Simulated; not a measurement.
# Dielectric response of AlAs (110) films, part 2 of 5

How well do thin zincblende AlAs (110) films screen a perpendicular field?

Plane-wave DFT, PBE, built-in PAW (the session's first sound run).

So far. Step 2 (Relaxation, 10 atoms, units 5): The gap is 0.73 eV, with the valence edge 5.22 eV and the conduction edge 4.50 eV under the upper vacuum level.

## Step 3: The relaxed film, single point, 10 atoms, units 5

The film was relaxed beforehand; a single point on the relaxed positions gives its levels and potential.

input.yaml

```yaml
crystal:
  lattice:
    - [4.00222438, 0.0, 0.0]
    - [0.0, 5.66, 0.0]
    - [0.0, 0.0, 26.004448763]
  atoms:
    - { symbol: Al, position: [0.5, 0.5557587275, 0.3617004831] }
    - { symbol: As, position: [0.0, 0.7637780733, 0.3340315377] }
    - { symbol: Al, position: [0.0, -0.0285535272, 0.4182844293] }
    - { symbol: As, position: [0.5, 0.2267150421, 0.4219222561] }
    - { symbol: Al, position: [0.5, 0.4782742387, 0.500000003] }
    - { symbol: As, position: [0.0, 0.7363292916, 0.499999996] }
    - { symbol: Al, position: [0.0, -0.0285535652, 0.5817155709] }
    - { symbol: As, position: [0.5, 0.2267149997, 0.5780777454] }
    - { symbol: Al, position: [0.5, 0.555758691, 0.6382995163] }
    - { symbol: As, position: [0.0, 0.7637780285, 0.6659684621] }
kpoints:
  mp_grid: { grid: [8, 6, 1] }
hamiltonian:
  xc: pbe
scf:
  occupations: { method: fixed }
  convergence: { dr2_threshold: 1.0e-09 }
efield:
  axis: 3
  dipole_correction: true
  ramp_position: 0.97
  ramp_width: 0.06
output:
  eigenvalues: true
  write_potential: true
  write_density: true
  volumetric_format: npy
```

Run with:

```sh
$ dft run input.yaml --threads 4 --pin off --max-ram 8192MiB --backend cpu --events-out ev --progress --plain --runs-dir out
```

Numbers of over 12 decimals in the logs are rounded to 6 here.

The program printed:

```text
[...]
Crystal: 10 atoms, lattice volume = 589.068 Å³
Basis set: ecut = 420 eV, 11581 PW (Γ)
Bands: 55, of which v1, the nominal top of the filled ones, is band 45 counted from 1 (44 counted from 0)
Symmetry: 2 space group operations
k-points: 20 of 48 (time reversal used)
[...]
SCF iter   1: F=—  HF=-26971.033345 eV  |F-HF|=—  |Δ(HF+E_count)|=         —  Δρ=1.45e-3  dr2=5.96e-2  ethr=1.77e-3  p=0.000 e·Å  D=3.88e-9 V/Å  ΔV_dip=-0.00 eV  dr2_dipole=7.20e-8  V_vac-E_F(+/−)=5.09/5.09 eV  ⟨swp⟩=5.5  Hψ=3714  notcnv=0  defer=156
[...]
SCF iter   2: F=—  HF=-26971.030250 eV  |F-HF|=—  |Δ(HF+E_count)|=   3.09e-3  Δρ=8.88e-4  dr2=1.79e-2  ethr=6.63e-5  p=-0.000 e·Å  D=-4.23e-5 V/Å  ΔV_dip=0.00 eV  dr2_dipole=3.06e-7  V_vac-E_F(+/−)=5.29/5.29 eV  ⟨swp⟩=3.0  Hψ=1599  notcnv=0  defer=159
density mixer auto → msr1: gapped (density of states about μ 0.16 of a free-electron gas's, 84 screened modes)
SCF iter   3: F=—  HF=-26971.028595 eV  |F-HF|=—  |Δ(HF+E_count)|=   1.65e-3  Δρ=4.84e-4  dr2=2.03e-3  ethr=1.99e-5  p=0.000 e·Å  D=1.96e-5 V/Å  ΔV_dip=-0.00 eV  dr2_dipole=5.00e-8  V_vac-E_F(+/−)=5.22/5.22 eV  ⟨swp⟩=3.0  Hψ=1280  notcnv=0  defer=160
[...]
SCF iter  10: F=-26971.029367 eV  HF=-26971.029367 eV  |F-HF|=3.71e-10  |Δ(HF+E_count)|=   1.11e-8  Δρ=2.21e-7  dr2=4.46e-10  ethr=1.11e-12  p=-0.000 e·Å  D=-2.91e-9 V/Å  ΔV_dip=0.00 eV  dr2_dipole=3.84e-14  V_vac-E_F(+/−)=5.22/5.22 eV  ⟨swp⟩=16.2  Hψ=5015  notcnv=0
SCF 1 converged in 10 iterations: F = -26971.029367 eV  dr2 = 4.46e-10
[...]
SCF converged after 10 iterations
Free energy (F): -26971.029367 eV
[...]
Internal energy: -26971.029367 eV  (E = F + TS)
E sigma→0 (E₀):  -26971.029367 eV
Fermi energy:    -0.730075 eV
Dipole field:    D = -0.000000 V/Å  (p = -0.000001 e·Å, saw-weighted, corrected)
Work function:   Φ+ = 5.2237 eV   Φ− = 5.2237 eV
[...]
--- Band table (eV; the first three rows and the last of 20) ---
  k-point 0: bands = [... 41 lower, -1.2959, -1.1531, -1.0252, -0.7301, 0.8541, 1.0939, 1.4513, 1.8966, ... 6 higher]
  k-point 1: bands = [... 41 lower, -1.3898, -1.1285, -1.1082, -0.9221, 0.9551, 1.4995, 1.5151, 1.9287, ... 6 higher]
  k-point 2: bands = [... 41 lower, -1.3835, -1.3498, -1.3283, -1.1157, 1.1757, 1.5063, 1.7427, 1.8664, ... 6 higher]
  k-point 19: bands = [... 41 lower, -2.2586, -1.8687, -1.2789, -1.2783, 0.8073, 1.6677, 2.0974, 2.5038, ... 6 higher]
```

It took 26 s on 4 threads of Arm Neoverse V1, shared host; peak memory 1.4 GiB; 1.7 min of CPU time.

Numbers from this step:

```yaml
dipole_along_the_normal: -5.09e-7 e·Å
```

Running mean over 2.001 Å of the planar mean; the ramp of the sawtooth is left out. Electron's electrostatic potential energy less the highest filled level against z:

z (Å), electron's electrostatic potential energy less the highest filled level (eV) and a bar from the least value:
```
      3.5       5.22 ##############################
      4.0       5.22 ##############################
      4.5       5.22 ##############################
      5.0       5.22 ##############################
      5.5       5.21 ##############################
      6.0       5.18 ##############################
      6.5       5.07 #############################
      7.0       4.59 ###########################
      7.5       3.58 #######################
      8.0       2.18 #################
      8.5       0.58 ##########
      9.0      -0.50 ######
      9.5      -1.34 ##
     10.0      -1.81 
     10.5      -1.86 
     11.0      -1.67 #
     11.5      -1.23 ###
     12.0      -1.08 ###
     12.5      -1.04 ###
     13.0      -1.11 ###
     13.5      -1.04 ###
     14.0      -1.08 ###
     14.5      -1.23 ###
     15.0      -1.67 #
     15.5      -1.86 
     16.0      -1.81 
     16.5      -1.35 ##
     17.0      -0.50 ######
     17.5       0.57 ##########
     18.0       2.17 #################
     18.5       3.57 #######################
     19.0       4.58 ###########################
     19.5       5.07 #############################
     20.0       5.18 ##############################
     20.5       5.21 ##############################
     21.0       5.22 ##############################
     21.5       5.22 ##############################
     22.0       5.22 ##############################
     22.5       5.22 ##############################
```

The gap is 0.73 eV, with the valence edge 5.22 eV and the conduction edge 4.50 eV under the upper vacuum level.

## Step 4: Single point, 10 atoms, units 5, field 0.1 V/Å

A sawtooth potential applies the field, turning back in the middle of the vacuum. With the dipole correction the typed value is the field outside the slab. The induced dipole is small, so the SCF threshold is tight.

Edit input.yaml of step 3 so:

```diff
@@ -22,3 +22,3 @@
   occupations: { method: fixed }
-  convergence: { dr2_threshold: 1.0e-09 }
+  convergence: { dr2_threshold: 1.0e-10 }
 efield:
@@ -28,4 +28,4 @@
   ramp_width: 0.06
+  amplitude: 0.1
 output:
-  eigenvalues: true
   write_potential: true
```

The program printed:

```text
[...]
Crystal: 10 atoms, lattice volume = 589.068 Å³
Basis set: ecut = 420 eV, 11581 PW (Γ)
Bands: 55, of which v1, the nominal top of the filled ones, is band 45 counted from 1 (44 counted from 0)
Symmetry: 2 space group operations
k-points: 20 of 48 (time reversal used)
[...]
SCF iter   1: F=—  HF=-26972.575611 eV  |F-HF|=—  |Δ(HF+E_count)|=         —  Δρ=2.41e-2  dr2=5.69e0  ethr=3.10e-3  p=0.132 e·Å  D=4.06e-2 V/Å  ΔV_dip=-1.06 eV  dr2_dipole=1.00e-3  V_vac-E_F(+/−)=7.68/6.36 eV  ⟨swp⟩=5.3  Hψ=3715  notcnv=0  defer=150
[...]
SCF iter  14: F=-26971.035598 eV  HF=-26971.035598 eV  |F-HF|=5.09e-11  |Δ(HF+E_count)|=  8.73e-11  Δρ=4.41e-8  dr2=1.31e-11  ethr=1.00e-12  p=0.125 e·Å  D=3.83e-2 V/Å  ΔV_dip=-1.00 eV  dr2_dipole=2.29e-12  V_vac-E_F(+/−)=5.88/4.50 eV  ⟨swp⟩=15.6  Hψ=4071  notcnv=0
SCF 1 converged in 14 iterations: F = -26971.035598 eV  dr2 = 1.31e-11
[...]
SCF converged after 14 iterations
[...]
Free energy (F): -26971.035598 eV
[...]
Internal energy: -26971.035598 eV  (E = F + TS)
E sigma→0 (E₀):  -26971.035598 eV
Fermi energy:    -0.729326 eV
Dipole field:    D = 0.038284 V/Å  (p = 0.124629 e·Å, saw-weighted, corrected)
Work function:   not extracted (applied field tilts the vacuum); planar V_es + V_field profile in the machine report
[...]
--- Band table (eV; the first three rows and the last of 20) ---
  k-point 0: bands = [... 41 lower, -1.2975, -1.1519, -1.0260, -0.7293, 0.8525, 1.0914, 1.4520, 1.8951, ... 6 higher]
  k-point 1: bands = [... 41 lower, -1.3903, -1.1281, -1.1094, -0.9207, 0.9535, 1.4837, 1.5280, 1.9292, ... 6 higher]
  k-point 2: bands = [... 41 lower, -1.3845, -1.3596, -1.3162, -1.1148, 1.1735, 1.5055, 1.7367, 1.8713, ... 6 higher]
  k-point 19: bands = [... 41 lower, -2.2586, -1.8694, -1.2972, -1.2594, 0.8055, 1.6681, 2.0965, 2.4997, ... 6 higher]
```

It took 30 s on 4 threads; peak memory 1.4 GiB; 1.9 min of CPU time.

Numbers from this step:

```
gap on the k-mesh       : 0.7237 eV
dipole along the normal : 0.1246 e·Å
```

The dipole is 0.125 e·Å, and the gap on the mesh 0.724 eV.

## Step 5: Atoms held, 10 atoms, units 5, field -0.1 V/Å

Edit input.yaml of step 4 so:

```diff
@@ -28,3 +28,3 @@
   ramp_width: 0.06
-  amplitude: 0.1
+  amplitude: -0.1
 output:
```

The program printed:

```text
[...]
Crystal: 10 atoms, lattice volume = 589.068 Å³
Basis set: ecut = 420 eV, 11581 PW (Γ)
Bands: 55, of which v1, the nominal top of the filled ones, is band 45 counted from 1 (44 counted from 0)
Symmetry: 2 space group operations
k-points: 20 of 48 (time reversal used)
[...]
k-point 0: bands = [... 41 lower, -1.2975, -1.1519, -1.0260, -0.7293, 0.8525, 1.0914, 1.4520, 1.8951, ... 6 higher]
  k-point 1: bands = [... 41 lower, -1.3903, -1.1281, -1.1094, -0.9207, 0.9535, 1.4837, 1.5280, 1.9292, ... 6 higher]
  k-point 2: bands = [... 41 lower, -1.3845, -1.3596, -1.3162, -1.1148, 1.1735, 1.5055, 1.7367, 1.8713, ... 6 higher]
  k-point 19: bands = [... 41 lower, -2.2586, -1.8694, -1.2972, -1.2594, 0.8055, 1.6681, 2.0965, 2.4997, ... 6 higher]
[key lines of the parts left out:]
SCF converged after 14 iterations
Free energy (F): -26971.035598 eV
Fermi energy:    -0.729326 eV
Dipole field:    D = -0.038284 V/Å  (p = -0.124630 e·Å, saw-weighted, corrected)
```

The job ended after 29 s (4 threads; peak memory 1.4 GiB).

The dipole is -0.125 e·Å, and the gap on the mesh 0.724 eV.

## Step 6: Response with the atoms held, 10 atoms, units 5

This step: plane-wave DFT, PBE, built-in PAW; response to a field along the normal, atoms held.

The two fields give this film's response with the atoms held: the electronic part.

This step gave:

- equivalent conductor thickness p/(ε₀AE): 9.956 Å
- distance between the outer atoms: 8.632 Å
- thickness: 10.01 Å
- inner field over outer field: 0.09149
- local ε in the middle: 10.93

Local field over the applied field, running mean. From the potentials at -0.1 and 0.1 V/Å; running mean over 2.001 Å, taken twice. The local field over applied field by z:

| z (Å) | local field over applied field |
| --- | --- |
| 4 | 0.999 |
| 5 | 0.988 |
| 6 | 0.926 |
| 7 | 0.726 |
| 8 | 0.411 |
| 9 | 0.161 |
| 10 | 0.0820 |
| 11 | 0.0919 |
| 12 | 0.0947 |
| 13 | 0.0898 |
| 14 | 0.0947 |
| 15 | 0.0920 |
| 16 | 0.0820 |
| 17 | 0.160 |
| 18 | 0.410 |
| 19 | 0.725 |
| 20 | 0.925 |
| 21 | 0.988 |

Electrons, planar mean, per unit field. Induced electron density against z:

| z (Å) | induced electron density (e/Å³ per V/Å) |
| --- | --- |
| 4.0 | 4.2e-6 |
| 4.5 | 1.3e-5 |
| 5.0 | 4.0e-5 |
| 5.5 | 1.1e-4 |
| 6.0 | 3.1e-4 |
| 6.5 | 7.7e-4 |
| 7.0 | 0.00172 |
| 7.5 | 0.00288 |
| 8.0 | 0.00254 |
| 8.5 | 0.00120 |
| 9.0 | 6.9e-4 |
| 9.5 | 6.7e-4 |
| 10.0 | -5.5e-4 |
| 10.5 | -8.2e-4 |
| 11.0 | -8.5e-5 |
| 11.5 | 7.4e-4 |
| 12.0 | 1.5e-4 |
| 12.5 | -5.9e-4 |
| 13.0 | -1.9e-6 |
| 13.5 | 5.8e-4 |
| 14.0 | -1.4e-4 |
| 14.5 | -7.5e-4 |
| 15.0 | 7.9e-5 |
| 15.5 | 8.2e-4 |
| 16.0 | 5.5e-4 |
| 16.5 | -6.6e-4 |
| 17.0 | -7.0e-4 |
| 17.5 | -0.00120 |
| 18.0 | -0.00253 |
| 18.5 | -0.00289 |
| 19.0 | -0.00173 |
| 19.5 | -7.8e-4 |
| 20.0 | -3.1e-4 |
| 20.5 | -1.2e-4 |
| 21.0 | -4.0e-5 |
| 21.5 | -1.3e-5 |

By hand: between -0.1 and 0.1 V/Å the dipole changes by 0.2493 e·Å, a slope of 1.246 e·Å²/V. A perfect conductor of thickness t has p = ε₀AEt, so t = 180.95 × 1.246 / 22.653 = 9.96 Å (e/ε₀ = 180.95 V·Å, A in Å²).

The induced dipole is that of a conductor 9.96 Å thick.

## Step 7: Field on, atoms free, 10 atoms, field 0.05 V/Å

This step: plane-wave DFT, PBE, built-in PAW.

Now the atoms may follow the field. A weak field makes forces of meV/Å to tens of meV/Å, so the force tolerance is set well below the usual one.

Edit input.yaml of step 5 so:

```diff
@@ -28,3 +28,6 @@
   ramp_width: 0.06
-  amplitude: -0.1
+  amplitude: 0.05
+relax:
+  f_tol: 0.0006
+  max_steps: 70
 output:
```

The program printed:

```text
[...]
Crystal: 10 atoms, lattice volume = 589.068 Å³
Basis set: ecut = 420 eV, 11581 PW (Γ), exchange–correlation on 54×80×360 points (8 copies of the dense FFT grid, shifted against one another)
Bands: 55, of which v1, the nominal top of the filled ones, is band 45 counted from 1 (44 counted from 0)
Symmetry: 2 space group operations
k-points: 20 of 48 (time reversal used)
[...]
SCF iter   1: F=—  HF=-26972.570816 eV  |F-HF|=—  |Δ(HF+E_count)|=         —  Δρ=2.41e-2  dr2=5.69e0  ethr=3.10e-3  p=0.066 e·Å  D=2.03e-2 V/Å  ΔV_dip=-0.53 eV  dr2_dipole=2.47e-4  V_vac-E_F(+/−)=7.37/6.71 eV  ⟨swp⟩=5.3  Hψ=3659  notcnv=0  defer=149
[...]
SCF iter  14: F=-26971.030943 eV  HF=-26971.030943 eV  |F-HF|=4.37e-11  |Δ(HF+E_count)|=  1.89e-10  Δρ=4.45e-8  dr2=1.08e-11  ethr=1.00e-12  p=0.062 e·Å  D=1.91e-2 V/Å  ΔV_dip=-0.50 eV  dr2_dipole=4.35e-13  V_vac-E_F(+/−)=5.55/4.86 eV  ⟨swp⟩=7.0  Hψ=4853  notcnv=0
SCF 1 converged in 14 iterations: F = -26971.030943 eV  dr2 = 1.08e-11
[...]
relax step   1: F+E_penalty+E_count = -26971.03094331 eV  Δ(F+E_penalty+E_count) = +0.000e0 eV  max|allowed force component| = 1.333e-2 eV/Å  Δτ_max = 0.0000 Å  (14 SCF iters, accepted)
[...]
SCF iter   8: F=-26971.030968 eV  HF=-26971.030968 eV  |F-HF|=5.09e-11  |Δ(HF+E_count)|=  1.13e-10  Δρ=4.88e-8  dr2=1.49e-11  ethr=1.00e-12  p=0.063 e·Å  D=1.94e-2 V/Å  ΔV_dip=-0.51 eV  dr2_dipole=8.35e-13  V_vac-E_F(+/−)=5.55/4.87 eV  ⟨swp⟩=7.0  Hψ=4806  notcnv=0
SCF 2 converged in 8 iterations: F = -26971.030968 eV  dr2 = 1.49e-11
relax step   2: F+E_penalty+E_count = -26971.03096768 eV  Δ(F+E_penalty+E_count) = -2.437e-5 eV  max|allowed force component| = 1.798e-3 eV/Å  Δτ_max = 0.0013 Å  (8 SCF iters, accepted)
SCF iter   1: F=—  HF=-26971.030955 eV  |F-HF|=—  |Δ(HF+E_count)|=         —  Δρ=2.51e-5  dr2=3.87e-6  ethr=1.72e-7  p=0.063 e·Å  D=1.94e-2 V/Å  ΔV_dip=-0.51 eV  dr2_dipole=4.01e-8  V_vac-E_F(+/−)=5.55/4.87 eV  ⟨swp⟩=2.0  Hψ=1836  notcnv=0  defer=160
[...]
SCF iter   7: F=-26971.030969 eV  HF=-26971.030969 eV  |F-HF|=2.18e-11  |Δ(HF+E_count)|=  2.11e-10  Δρ=9.75e-8  dr2=6.12e-11  ethr=1.00e-12  p=0.063 e·Å  D=1.95e-2 V/Å  ΔV_dip=-0.51 eV  dr2_dipole=1.89e-12  V_vac-E_F(+/−)=5.55/4.87 eV  ⟨swp⟩=7.0  Hψ=4971  notcnv=0
SCF 3 converged in 7 iterations: F = -26971.030969 eV  dr2 = 6.12e-11
relax step   3: F+E_penalty+E_count = -26971.03096901 eV  Δ(F+E_penalty+E_count) = -1.332e-6 eV  max|allowed force component| = 2.767e-4 eV/Å  Δτ_max = 0.0008 Å  (7 SCF iters, accepted)
NSCF: frozen V_eff on 20 k-points
[...]
SCF converged after 7 iterations
[...]
Free energy (F): -26971.030969 eV
[...]
Internal energy: -26971.030969 eV  (E = F + TS)
E sigma→0 (E₀):  -26971.030969 eV
Fermi energy:    -0.729755 eV
Dipole field:    D = 0.019456 V/Å  (p = 0.063337 e·Å, saw-weighted, corrected)
Work function:   not extracted (applied field tilts the vacuum); planar V_es + V_field profile in the machine report
[...]
--- Forces (eV/Å), atoms counted from 1 ---
  atom   1  Al     0.00000000     0.00004166     0.00008551
  atom   2  As     0.00000000    -0.00004921     0.00017864
  atom   3  Al     0.00000000     0.00008823    -0.00027634
  atom   4  As     0.00000000     0.00018710     0.00003710
  atom   5  Al     0.00000000    -0.00003494    -0.00001566
  atom   6  As     0.00000000    -0.00001346    -0.00005459
  atom   7  Al     0.00000000     0.00001657    -0.00026643
  atom   8  As     0.00000000    -0.00016188     0.00006806
  atom   9  Al     0.00000000    -0.00012247     0.00002537
  atom  10  As     0.00000000     0.00004845     0.00022169
  max |Σ_I F_I| component: 3.36e-6 eV/Å
--- Band table (eV; the first three rows and the last of 20) ---
  k-point 0: bands = [... 41 lower, -1.2963, -1.1528, -1.0254, -0.7298, 0.8540, 1.0933, 1.4515, 1.8963, ... 6 higher]
  k-point 1: bands = [... 41 lower, -1.3900, -1.1284, -1.1085, -0.9217, 0.9550, 1.4955, 1.5186, 1.9286, ... 6 higher]
  k-point 2: bands = [... 41 lower, -1.3837, -1.3520, -1.3256, -1.1156, 1.1754, 1.5062, 1.7417, 1.8671, ... 6 higher]
  k-point 19: bands = [... 41 lower, -2.2584, -1.8690, -1.2871, -1.2700, 0.8069, 1.6676, 2.0972, 2.5031, ... 6 higher]
--- Relaxed structure (3 steps of the walk, 3 accepted, 0 SCFs on fresh bases) ---
  F+E_penalty+E_count = -26971.03096901 eV   max|allowed force component| = 2.767e-4 eV/Å
  atoms:
    - { symbol: Al, position: [0.5, 0.555707, 0.361730] }
    - { symbol: As, position: [0.0, 0.763655, 0.334011] }
    - { symbol: Al, position: [0.0, -0.028541, 0.418289] }
    - { symbol: As, position: [0.5, 0.226684, 0.421910] }
    - { symbol: Al, position: [0.5, 0.478249, 0.500021] }
    - { symbol: As, position: [0.0, 0.736332, 0.499960] }
    - { symbol: Al, position: [0.0, -0.028554, 0.581725] }
    - { symbol: As, position: [0.5, 0.226757, 0.578071] }
    - { symbol: Al, position: [0.5, 0.555807, 0.638335] }
    - { symbol: As, position: [0.0, 0.763904, 0.665948] }
```

Run time: 52 s. Hardware: 4 threads; peak memory 1.2 GiB; 3.4 min of CPU time.

No atom moved by 0.005 Å in the relaxation.

This step gave:

```
gap on the k-mesh       : 0.7258 eV
dipole along the normal : 0.06334 e·Å
```

The relaxation took 3 steps and lowered the energy by 2.6e-5 eV; the largest force on the free atoms ends at 2.8e-4 eV/Å.

The dipole is 0.0633 e·Å, and the gap on the mesh 0.726 eV.

## Step 8: Field on, atoms free, 10 atoms, field -0.05 V/Å

The opposite sign, again from the field-free geometry; the difference of the two cancels what relaxes without a field.

Edit input.yaml of step 7 so:

```diff
@@ -28,3 +28,3 @@
   ramp_width: 0.06
-  amplitude: 0.05
+  amplitude: -0.05
 relax:
```

The program printed:

```text
[...]
Crystal: 10 atoms, lattice volume = 589.068 Å³
Basis set: ecut = 420 eV, 11581 PW (Γ), exchange–correlation on 54×80×360 points (8 copies of the dense FFT grid, shifted against one another)
Bands: 55, of which v1, the nominal top of the filled ones, is band 45 counted from 1 (44 counted from 0)
Symmetry: 2 space group operations
k-points: 20 of 48 (time reversal used)
[...]
- { symbol: Al, position: [0.0, -0.028554, 0.418275] }
    - { symbol: As, position: [0.5, 0.226757, 0.421929] }
    - { symbol: Al, position: [0.5, 0.478249, 0.499979] }
    - { symbol: As, position: [0.0, 0.736332, 0.500040] }
    - { symbol: Al, position: [0.0, -0.028541, 0.581711] }
    - { symbol: As, position: [0.5, 0.226685, 0.578090] }
    - { symbol: Al, position: [0.5, 0.555707, 0.638270] }
    - { symbol: As, position: [0.0, 0.763655, 0.665989] }
[key lines of the parts left out:]
SCF converged after 7 iterations
Free energy (F): -26971.030969 eV
Fermi energy:    -0.729755 eV
Dipole field:    D = -0.019456 V/Å  (p = -0.063337 e·Å, saw-weighted, corrected)
```

Wall time 51 s (4 threads); peak memory 1.2 GiB; 3.4 min of CPU time.

Hardly anything moved in the relaxation; the energy changed by under 0.2 meV an atom.

The relaxation took 3 steps and lowered the energy by 2.6e-5 eV; the largest force on the free atoms ends at 2.8e-4 eV/Å.

The dipole is -0.0633 e·Å, and the gap on the mesh 0.726 eV.

## Step 9: Response with the atoms relaxed, 10 atoms, units 5

This step: plane-wave DFT, PBE, built-in PAW; response to a field along the normal, atoms relaxed.

The two relaxed runs give the static response.

This step gave:

```yaml
equivalent_conductor_thickness_p_eps_0ae: 10.12 Å
inner_field_over_outer_field: 0.08737
local_eps_in_the_middle: 11.45
```

Local field over the applied field, running mean. From the potentials at -0.05 and 0.05 V/Å; running mean over 2.001 Å, taken twice. Local field over applied field against z:

z (Å), local field over applied field and a bar:
```
      4.0      0.999 ##############################
      4.5      0.996 ##############################
      5.0      0.988 ##############################
      5.5      0.968 #############################
      6.0      0.921 ############################
      6.5      0.846 #########################
      7.0      0.732 ######################
      7.5      0.584 #################
      8.0      0.424 ############
      8.5      0.259 #######
      9.0      0.134 ###
      9.5      0.062 #
     10.0      0.035 
     10.5      0.054 #
     11.0      0.077 #
     11.5      0.086 ##
     12.0      0.092 ##
     12.5      0.089 ##
     13.0      0.081 #
     13.5      0.089 ##
     14.0      0.092 ##
     14.5      0.086 ##
     15.0      0.077 #
     15.5      0.054 #
     16.0      0.035 
     16.5      0.062 #
     17.0      0.133 ###
     17.5      0.258 #######
     18.0      0.423 ############
     18.5      0.582 #################
     19.0      0.731 ######################
     19.5      0.846 #########################
     20.0      0.921 ############################
     20.5      0.967 #############################
     21.0      0.988 ##############################
     21.5      0.996 ##############################
```

The induced dipole is that of a conductor 10.12 Å thick.

(Continued in part 3 of 5.)

[Logs are printed without paths, hosts, clocks, repeated set-up lines and the standing remarks that a program may print on its own settings, such as how far it seeks lower states.]

[Hosts, paths, dates, database ids (printed as entryN), source tags and the programs' standing remarks are cut or masked in the printed files.]

[Maps of the electrostatic potential energy from the program leave out the sawtooth potential of an applied field or a dipole correction, so their vacuum need not be flat; planar profiles and work functions include it.]
